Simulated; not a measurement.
**The 1T-SnS2 bilayer (AA) between two gates**

Aim: screening and gap of the neutral 1T-SnS2 bilayer (AA) between oppositely charged gates.

Main program and level: unnamed code; plane-wave DFT, PBE-D3(BJ), built-in PAW, in the first sound run; inputs show where later runs differ.

### 1. The starting structure

The cell holds 6 atoms: 4 S and 2 Sn. Cell: a = 3.700 Å, b = 3.700 Å, c = 44.230 Å, α = 90.0°, β = 90.0°, γ = 120.0°. Regions: layer 1: 1T-SnS2, 3 atoms (2 S and 1 Sn); layer 2: 1T-SnS2, 3 atoms (2 S and 1 Sn). Vacuum lies along c.

### 2. Relaxing the slab

The starting cell is a guess, so the in-plane lattice and the atoms are relaxed first, with the slab cut off from its images along the normal.

Contents of input.yaml:

```yaml
crystal:
  lattice:
    - [3.7, 0.0, 0.0]
    - [-1.85, 3.204293994, 0.0]
    - [0.0, 0.0, 44.2303336865]
  atoms:
    - { symbol: S, position: [0.6666666667, 0.3333333333, 0.4250476637] }
    - { symbol: Sn, position: [0.0, 0.0, 0.4455671432] }
    - { symbol: S, position: [0.3333333333, 0.6666666667, 0.4660866225] }
    - { symbol: S, position: [0.6666666667, 0.3333333333, 0.5339133775] }
    - { symbol: Sn, position: [0.0, 0.0, 0.5544328568] }
    - { symbol: S, position: [0.3333333333, 0.6666666667, 0.5749523363] }
  periodic: [true, true, false]
kpoints:
  mp_grid: { grid: [12, 12, 1] }
hamiltonian:
  xc: pbe
  dispersion: d3bj
scf:
  occupations: { method: fermi_dirac, width: 0.05 }
  convergence: { dr2_threshold: 1.0e-09 }
relax:
  f_tol: 0.004
  max_steps: 90
  cell: {}
output:
  write_potential: true
  write_density: true
  volumetric_format: npy
```

The run is started by

```sh
> dft run input.yaml --threads 4 --pin off --max-ram 6144MiB --backend cpu --events-out ev --progress --plain --runs-dir out
```

Numbers of over 12 decimals in the logs are rounded to 6 here.

Log:

```text
Warning: relax.cell: scf.convergence.dr2_threshold = 1e-9 eV is looser than the 2.16944839217e-10 eV advised for a relaxation that steers and ends on the stress (1e-10 eV for each atom of the cell: 6, times the square of relax.cell.stress_2d_tol = 0.05 N/m over 16.6 Å (the atoms' height at the walk's start and 5 Å past either face), 3.007e-2 GPa, over a crystal's default 0.05). What an SCF threshold leaves in a stress goes as its square root, and in the free energy as the threshold itself, and one threshold admits the most on a small cell: [figures from the program's tests cut] Set scf.convergence.dr2_threshold to 2.16944839217e-10 eV or tighter. [rest of the remark cut]
Engine: dft, aarch64-unknown-linux-gnu
Pseudopotentials: kind: paw
Pseudopotential: S, paw, valence charge 6, recommended cutoff 420 eV (normal), S.paw
Pseudopotential: Sn, paw, valence charge 14, recommended cutoff 420 eV (normal), Sn.paw
Functional definition: PBE
  parameter kappa = 0.804
  parameter beta = 0.066725
  exchange = pbe_x(kappa = kappa, mu = beta*pi^2/3)
  correlation = pbe_c(beta = beta)
Crystal: 6 atoms, lattice volume = 524.390 Å³
Basis set: ecut = 420 eV, 10287 PW (Γ), exchange–correlation on 50×50×600 points (8 copies of the dense FFT grid, shifted against one another)
Bands: 32, of which v1, the nominal top of the filled ones, is band 26 counted from 1 (25 counted from 0)
Symmetry: 12 space group operations
Space group: P-3m1 (ITA 164), of the structure as read, at distance tolerance 8.1e-5 Å
k-points: 19 of 144
Non-local potential: S, projectors of the file, l = 0: 2, l = 1: 2, l = 2: 2
Non-local potential: Sn, projectors of the file, l = 0: 2, l = 1: 2, l = 2: 2, l = 3: 2
PAW form: soft (Blöchl's): semilocal exchange-correlation on the pseudo side does not see the compensation charge
PAW one-centre angular grid: S, 110 points (default); XC on 64 Gauss nodes
PAW one-centre angular grid: Sn, 590 points (default); XC on 64 Gauss nodes
Initial density: superposition of atomic densities (neutral atoms: chi_scale 0, normalization atom), corrected by the library's trained network
Initial wavefunctions: pseudopotential atomic-orbital guess
Functional: x = pbe(κ = 0.804, μ = 0.219515), c = pbe(β = 0.066725)
SCF iter   1: F=—  HF=-15653.538940 eV  |F-HF|=—  |Δ(HF+E_count)|=         —  Δρ=2.22e-3  dr2=4.23e-2  ethr=1.77e-3  ⟨swp⟩=21.5  Hψ=5969  notcnv=0
preconditioner: auto → Resta (q_TF=auto, 1.856 Å⁻¹)  ε∞=1.5  [insulator: Δε(μ)=1.348 eV  Ē_g=16.508 eV  σ=0.050 eV  W_gap=1.00  n_scr=26 (ndim 8)  ℏωp=11.7 eV  f_vac=0.762  D(μ)=0.00/eV (n_scr^D=0)  ε∞_Penn≈1.5  vacuum switching on, ρ_ref=2.0e-2 e/Å³]
SCF iter   2: F=—  HF=-15653.524928 eV  |F-HF|=—  |Δ(HF+E_count)|=   1.40e-2  Δρ=8.15e-4  dr2=7.94e-3  ethr=8.13e-5  ⟨swp⟩=4.4  Hψ=1757  notcnv=0  defer=28
SCF iter   3: F=—  HF=-15653.524889 eV  |F-HF|=—  |Δ(HF+E_count)|=   3.95e-5  Δρ=4.97e-4  dr2=6.22e-3  ethr=1.53e-5  ⟨swp⟩=3.9  Hψ=1473  notcnv=0  defer=27
SCF iter   4: F=—  HF=-15653.524261 eV  |F-HF|=—  |Δ(HF+E_count)|=   6.28e-4  Δρ=2.41e-4  dr2=2.18e-4  ethr=1.20e-5  ⟨swp⟩=2.9  Hψ=981  notcnv=0  defer=27
SCF iter   5: F=—  HF=-15653.524645 eV  |F-HF|=—  |Δ(HF+E_count)|=   3.84e-4  Δρ=4.96e-5  dr2=1.32e-5  ethr=4.19e-7  ⟨swp⟩=3.7  Hψ=1490  notcnv=0  defer=27
SCF iter   6: F=—  HF=-15653.524641 eV  |F-HF|=—  |Δ(HF+E_count)|=   4.33e-6  Δρ=1.41e-5  dr2=8.63e-7  ethr=2.53e-8  ⟨swp⟩=2.8  Hψ=1341  notcnv=0  defer=27
SCF iter   7: F=—  HF=-15653.524616 eV  |F-HF|=—  |Δ(HF+E_count)|=   2.53e-5  Δρ=3.27e-6  dr2=5.49e-8  ethr=1.66e-9  ⟨swp⟩=3.5  Hψ=1449  notcnv=0  defer=27
SCF iter   8: F=—  HF=-15653.524616 eV  |F-HF|=—  |Δ(HF+E_count)|=   9.40e-8  Δρ=1.06e-6  dr2=6.28e-9  ethr=1.06e-10  ⟨swp⟩=3.1  Hψ=1219  notcnv=0  defer=27
SCF iter   9: F=-15653.524616 eV  HF=-15653.524616 eV  |F-HF|=1.56e-9  |Δ(HF+E_count)|=   1.11e-8  Δρ=2.51e-7  dr2=3.22e-10  ethr=1.92e-12  ⟨swp⟩=13.8  Hψ=5777  notcnv=0
SCF 1 converged in 9 iterations: F = -15653.524616 eV  dr2 = 3.22e-10
  greatest PAW one-centre occupation: 0.994 electrons in one spin orbital (limit 2), on the Sn atom at site 4 (counted from 0), in its partial waves of l = 2
relax step   1: F+E_penalty+E_count = -15653.52461585 eV  Δ(F+E_penalty+E_count) = +0.000e0 eV  max|allowed force component| = 6.120e0 eV/Å  Δτ_max = 0.0000 Å  P = +49.387 N/m  Ω = 524.390 Å³  fix = [c, alpha, beta]  reactions: c +0.000 N/m  (9 SCF iters, accepted)
Crystal: 6 atoms, lattice volume = 542.844 Å³
Basis set: ecut = 420 eV, 10659 PW (Γ), exchange–correlation on 50×50×600 points (8 copies of the dense FFT grid, shifted against one another)
Initial density: handed on by an earlier stage of this run
Initial wavefunctions: those handed on with the density
iter 1 solved again at ethr=6.72e-4 eV; its pass at ethr=3.10e-3 eV (dr2=3.49e-1 eV) is discarded
SCF iter   1: F=—  HF=-15658.130318 eV  |F-HF|=—  |Δ(HF+E_count)|=         —  Δρ=6.37e-3  dr2=3.48e-1  ethr=6.72e-4  ⟨swp⟩=2.3  Hψ=5253  notcnv=0
preconditioner: auto → Resta (q_TF=auto, 1.845 Å⁻¹)  ε∞=1.5  [insulator: Δε(μ)=1.163 eV  Ē_g=15.971 eV  σ=0.050 eV  W_gap=1.00  n_scr=24 (ndim 8)  ℏωp=11.5 eV  f_vac=0.757  D(μ)=0.00/eV (n_scr^D=0)  ε∞_Penn≈1.5  vacuum switching on, ρ_ref=1.8e-2 e/Å³]
SCF iter   2: F=—  HF=-15658.042716 eV  |F-HF|=—  |Δ(HF+E_count)|=   8.76e-2  Δρ=2.72e-3  dr2=2.32e-2  ethr=6.69e-4  ⟨swp⟩=4.7  Hψ=1271  notcnv=0  defer=1
SCF iter   3: F=—  HF=-15658.042826 eV  |F-HF|=—  |Δ(HF+E_count)|=   1.10e-4  Δρ=1.44e-3  dr2=1.24e-2  ethr=4.45e-5  ⟨swp⟩=3.5  Hψ=1436  notcnv=0  defer=8
SCF iter   4: F=—  HF=-15658.043442 eV  |F-HF|=—  |Δ(HF+E_count)|=   6.16e-4  Δρ=7.84e-4  dr2=1.18e-2  ethr=2.38e-5  ⟨swp⟩=3.6  Hψ=1220  notcnv=0  defer=8
SCF iter   5: F=—  HF=-15658.042105 eV  |F-HF|=—  |Δ(HF+E_count)|=   1.34e-3  Δρ=3.19e-4  dr2=1.66e-3  ethr=2.28e-5  ⟨swp⟩=2.5  Hψ=746  notcnv=0  defer=8
SCF iter   6: F=—  HF=-15658.041857 eV  |F-HF|=—  |Δ(HF+E_count)|=   2.48e-4  Δρ=8.35e-5  dr2=1.34e-4  ethr=3.20e-6  ⟨swp⟩=2.9  Hψ=995  notcnv=0  defer=8
SCF iter   7: F=—  HF=-15658.041858 eV  |F-HF|=—  |Δ(HF+E_count)|=   7.60e-7  Δρ=2.33e-5  dr2=7.05e-6  ethr=2.58e-7  ⟨swp⟩=3.1  Hψ=1215  notcnv=0  defer=8
SCF iter   8: F=—  HF=-15658.041906 eV  |F-HF|=—  |Δ(HF+E_count)|=   4.77e-5  Δρ=8.68e-6  dr2=4.89e-7  ethr=1.36e-8  ⟨swp⟩=3.4  Hψ=1459  notcnv=0  defer=8
SCF iter   9: F=—  HF=-15658.041884 eV  |F-HF|=—  |Δ(HF+E_count)|=   2.15e-5  Δρ=1.55e-6  dr2=1.37e-8  ethr=9.40e-10  ⟨swp⟩=3.0  Hψ=1445  notcnv=0  defer=8
[...]
[... from here on, the SCF cycles and remarks between the steps are left out ...]
relax step   4: F+E_penalty+E_count = -15660.33983044 eV  Δ(F+E_penalty+E_count) = -4.817e-1 eV  max|allowed force component| = 3.608e-1 eV/Å  Δτ_max = 0.1922 Å  P = +0.528 N/m  Ω = 533.823 Å³  energy of the carried Pulay correction = -1.472e-3 eV  fix = [c, alpha, beta]  reactions: c +0.000 N/m  (10 SCF iters, accepted)
relax step   5: F+E_penalty+E_count = -15660.48574009 eV  Δ(F+E_penalty+E_count) = -1.459e-1 eV  max|allowed force component| = 1.768e-1 eV/Å  Δτ_max = 0.2000 Å  P = -0.734 N/m  Ω = 528.735 Å³  energy of the carried Pulay correction = -6.812e-4 eV  fix = [c, alpha, beta]  reactions: c -0.000 N/m  (10 SCF iters, accepted)
relax step   6: F+E_penalty+E_count = -15660.54730531 eV  Δ(F+E_penalty+E_count) = -6.157e-2 eV  max|allowed force component| = 1.247e-1 eV/Å  Δτ_max = 0.1946 Å  P = -0.269 N/m  Ω = 517.405 Å³  energy of the carried Pulay correction = +1.107e-3 eV  fix = [c, alpha, beta]  reactions: c -0.000 N/m  (10 SCF iters, accepted)
relax step   7: F+E_penalty+E_count = -15660.55620137 eV  Δ(F+E_penalty+E_count) = -8.896e-3 eV  max|allowed force component| = 1.611e-2 eV/Å  Δτ_max = 0.0760 Å  P = +0.022 N/m  Ω = 515.660 Å³  energy of the carried Pulay correction = +1.386e-3 eV  fix = [c, alpha, beta]  reactions: c +0.000 N/m  (10 SCF iters, accepted)
relax step   8: F+E_penalty+E_count = -15660.55670998 eV  Δ(F+E_penalty+E_count) = -5.086e-4 eV  max|allowed force component| = 5.343e-3 eV/Å  Δτ_max = 0.0211 Å  P = -0.019 N/m  Ω = 515.633 Å³  energy of the carried Pulay correction = +1.390e-3 eV  fix = [c, alpha, beta]  reactions: c -0.000 N/m  (8 SCF iters, accepted)
relax step   9: F+E_penalty+E_count = -15660.55676619 eV  Δ(F+E_penalty+E_count) = -5.621e-5 eV  max|allowed force component| = 7.899e-4 eV/Å  Δτ_max = 0.0051 Å  P = -0.003 N/m  Ω = 515.482 Å³  energy of the carried Pulay correction = +1.414e-3 eV  fix = [c, alpha, beta]  reactions: c -0.000 N/m  (7 SCF iters, accepted)
relax step  10: F+E_penalty+E_count = -15660.55617602 eV  Δ(F+E_penalty+E_count) = +5.902e-4 eV  max|allowed force component| = 7.811e-4 eV/Å  Δτ_max = 0.0000 Å  P = -0.070 N/m  Ω = 515.482 Å³  fix = [c, alpha, beta]  reactions: c -0.000 N/m  stress off target by 6.95e-2 N/m on what of the cell is left free  SCF on the basis re-selected at this cell (its energy is not comparable with the rows above)  (6 SCF iters)
relax step  11: F+E_penalty+E_count = -15660.55622220 eV  Δ(F+E_penalty+E_count) = -4.618e-5 eV  max|allowed force component| = 1.038e-3 eV/Å  Δτ_max = 0.0017 Å  P = -0.014 N/m  Ω = 515.152 Å³  energy of the carried Pulay correction = +2.289e-5 eV  fix = [c, alpha, beta]  reactions: c -0.000 N/m  (6 SCF iters, accepted)
iter 1 solved again at ethr=4.50e-7 eV; its pass at ethr=3.10e-3 eV (dr2=2.34e-4 eV) is discarded
SCF iter   1: F=—  HF=-15660.556207 eV  |F-HF|=—  |Δ(HF+E_count)|=         —  Δρ=1.46e-6  dr2=5.68e-9  ethr=4.50e-7  ⟨swp⟩=5.1  Hψ=7246  notcnv=0
eigensolver tolerance schedule: the retry pair's looser diagonalisation over-reported the residual by 41190.07 of it (diagonalisation noise at an unbounded share of the residual, at the tolerance the schedule requests for it); recorded, not acted on — ethr = c·dr2/N_el stays at c = 1.0e-1
SCF iter   2: F=—  HF=-15660.556195 eV  |F-HF|=—  |Δ(HF+E_count)|=   1.23e-5  Δρ=9.55e-7  dr2=3.04e-9  ethr=1.09e-11  ⟨swp⟩=6.9  Hψ=2860  notcnv=0
SCF iter   3: F=-15660.556195 eV  HF=-15660.556195 eV  |F-HF|=5.48e-10  |Δ(HF+E_count)|=   1.00e-9  Δρ=5.92e-7  dr2=8.95e-10  ethr=1.92e-12  ⟨swp⟩=16.2  Hψ=5951  notcnv=0
SCF 12 converged in 3 iterations: F = -15660.556195 eV  dr2 = 8.95e-10
relax step  12: F+E_penalty+E_count = -15660.55619459 eV  Δ(F+E_penalty+E_count) = +2.761e-5 eV  max|allowed force component| = 1.045e-3 eV/Å  Δτ_max = 0.0000 Å  P = -0.013 N/m  Ω = 515.152 Å³  fix = [c, alpha, beta]  reactions: c -0.000 N/m  stress off target by 1.34e-2 N/m on what of the cell is left free  SCF on the basis re-selected at this cell (its energy is not comparable with the rows above)  (3 SCF iters)
basis re-selected at this cell: Δ(F+E_penalty+E_count) = +2.761e-5 eV, ΔP = +0.000 N/m vs the last step (what re-selecting the basis moved, of the pressure what is left beyond the Pulay correction that the steps carried, after the strain that the cell walked since its last selection, with what the two solves' SCF thresholds leave and, on support functions, any second-order correction that the steps lacked; it is no m [...]
WARN: The output density's exchange-correlation potential varies sharply where the density is thin. Do not read a vacuum level from v_tot or v_xc, or from such a field of the output density. On a cell that repeats whose density bears no net charge and no dipole along the vacuum's axis use v_es (v_loc + v_h of the components); under efield.dipole_correction with no amplitude use v_es + v_field, which holds any externa [...]
SCF converged after 3 iterations
Free energy (F): -15660.556195 eV
Harris-Foulkes:  -15660.556195 eV  (|F-HF|=5.48e-10)
Internal energy: -15660.556195 eV  (E = F + TS)
E sigma→0 (E₀):  -15660.556195 eV
Entropy (-TS):   -0.000000 eV (-0.000 meV/atom)
Fermi energy:    -5.935352 eV
--- Per-component energies (eV) ---
  E_band       = -918.696129
  E_kinetic    = 800.475883
  E_local      = -159771.097048  (includes V_loc(G=0)·N_el)
  E_nonlocal   = 53.963516
  E_hartree    = 79642.449060
  E_xc         = -1149.123310
  E_vxc        = -537.085876  (∫ρ·V_xc dr)
  E_paw        = -10686.448797  (= ΣΔE_a)
  E_vpaw       = -749.851398  (= ΣTr[D̂ρ^β])
  E_aug_tail   = 0.000006  (compensation charges beyond the density's cutoff)
  E_ewald      = 75450.891669
  E_disp       = -1.667172  (pairwise vdW)
  E_smearing   = -0.000000  (= −TS)
  E_closure    = 0.000000  (closes the sum)
  Σ components = -15660.556195   (vs F -15660.556195, Δ=0.00e0)
--- Forces (eV/Å), atoms counted from 1 ---
  atom   1  S      0.00000000    -0.00000000    -0.00104469
  atom   2  Sn     0.00000000     0.00000000    -0.00030117
  atom   3  S     -0.00000000     0.00000000     0.00030020
  atom   4  S     -0.00000000    -0.00000000    -0.00030020
  atom   5  Sn     0.00000000    -0.00000000     0.00030117
  atom   6  S      0.00000000     0.00000000     0.00104469
  max |Σ_I F_I| component: 7.34e-17 eV/Å
--- 2D stress c σ (N/m, compression-positive) ---
       -0.013382       0.000000      -0.000000
        0.000000      -0.013382      -0.000000
       -0.000000      -0.000000      -0.000000
  P = ½ c Tr σ = -0.0134 N/m
--- Band table (eV; the first three rows and the last of 19) ---
  k-point 0: bands = [... 22 lower, -6.9245, -6.9245, -6.8493, -6.8493, -4.5512, -3.9020, -2.9522, -2.9164, ... 2 higher]
  k-point 1: bands = [... 22 lower, -7.1569, -6.9651, -6.8637, -6.7743, -4.1776, -3.7801, -2.5615, -2.5131, ... 2 higher]
  k-point 2: bands = [... 22 lower, -7.6944, -6.9304, -6.8636, -6.7393, -3.9334, -3.7393, -2.1406, -1.9286, ... 2 higher]
  k-point 18: bands = [... 22 lower, -7.7348, -7.7348, -7.1495, -7.1495, -4.4164, -3.8586, -0.9855, -0.9855, ... 2 higher]
  the weakly bound empty levels are not read free of the cell's end (no_gap_told)
--- Relaxed structure (10 steps of the walk, 10 accepted, 2 SCFs on fresh bases) ---
  F+E_penalty+E_count = -15660.55619459 eV   max|allowed force component| = 1.045e-3 eV/Å   (the final SCF, on the basis selected at the relaxed cell)
  cell:  # Å, volume = 515.1515 Å³
    - [3.667263, 0.0, 0]
    - [-1.833632, 3.175943, 0]
    - [0, 0, 44.2303336865]
  atoms:
    - { symbol: S, position: [0.666667, 0.333333, 0.400770] }
    - { symbol: Sn, position: [-9.979956456441352e-18, 0, 0.434288] }
    - { symbol: S, position: [0.333333, 0.666667, 0.467751] }
    - { symbol: S, position: [0.666667, 0.333333, 0.532249] }
    - { symbol: Sn, position: [9.97995645644141e-18, 0, 0.565712] }
    - { symbol: S, position: [0.333333, 0.666667, 0.599230] }
```

Wall time 2.7 min (4 threads of Arm Neoverse N1, shared host); peak memory 1 GiB.

The steps of the relaxation:

| step | energy less that of the first step (eV) | largest force component (eV/Å) | volume (Å³) |
| --- | --- | --- | --- |
| 1 | 0.0000 | 6.1201 | 524.39 |
| 2 | -4.5173 | 3.4876 | 542.84 |
| 3 | -6.3335 | 1.6442 | 541.73 |
| 4 | -6.8152 | 0.3608 | 533.82 |
| 5 | -6.9611 | 0.1768 | 528.73 |
| 6 | -7.0227 | 0.1247 | 517.40 |
| 7 | -7.0316 | 0.0161 | 515.66 |
| 8 | -7.0321 | 0.0053 | 515.63 |
| 9 | -7.0321 | 0.0008 | 515.48 |
| 10* | -7.0316 | 0.0008 | 515.48 |
| 11 | -7.0316 | 0.0010 | 515.15 |
| 12* | -7.0316 | 0.0010 | 515.15 |

Relaxation steps marked * repeat the geometry before them on a plane-wave basis chosen anew for their cell, so energy and pressure can jump there.

Forces are held to the 12 operations that the run works with; a distortion that breaks them can't arise in this run.

| cell as run | before | after | change |
| --- | --- | --- | --- |
| a (Å) | 3.700 | 3.667 | -0.9 % |
| b (Å) | 3.700 | 3.667 | -0.9 % |

The atoms that moved most (Å, along periodic axes as changes of fractional coordinates times the final cell, across vacuum about the mean position):

| atom | dx | dy | dz | length |
| --- | --- | --- | --- | --- |
| S6 | 0.000 | 0.000 | 1.074 | 1.074 |
| S1 | 0.000 | 0.000 | -1.074 | 1.074 |
| Sn5 | 0.000 | 0.000 | 0.499 | 0.499 |
| Sn2 | 0.000 | 0.000 | -0.499 | 0.499 |
| S4 | 0.000 | 0.000 | -0.074 | 0.074 |
| S3 | 0.000 | 0.000 | 0.074 | 0.074 |

The relaxed structure:

```xyz
6
Lattice="3.6673 0.0000 0.0000 -1.8336 3.1759 0.0000 0.0000 0.0000 44.2303" Properties=species:S:1:pos:R:3
S     1.8336    1.0586   17.7262
Sn    0.0000    0.0000   19.2087
S     0.0000    2.1173   20.6888
S     1.8336    1.0586   23.5416
Sn    0.0000    0.0000   25.0216
S     0.0000    2.1173   26.5041
```

The lattice constant a goes from 3.700 to 3.667 Å.

(Part 1 of 3 ends here.)

[Logs are printed without paths, hosts, clocks, repeated set-up lines and the standing remarks that a program may print on its own settings, such as how far it seeks lower states.]

[Hosts, paths, dates, database ids (printed as entryN), source tags and the programs' standing remarks are cut or masked in the printed files.]

[Maps of the electrostatic potential energy from the program leave out the sawtooth potential of an applied field or a dipole correction, so their vacuum need not be flat; planar profiles and work functions include it.]
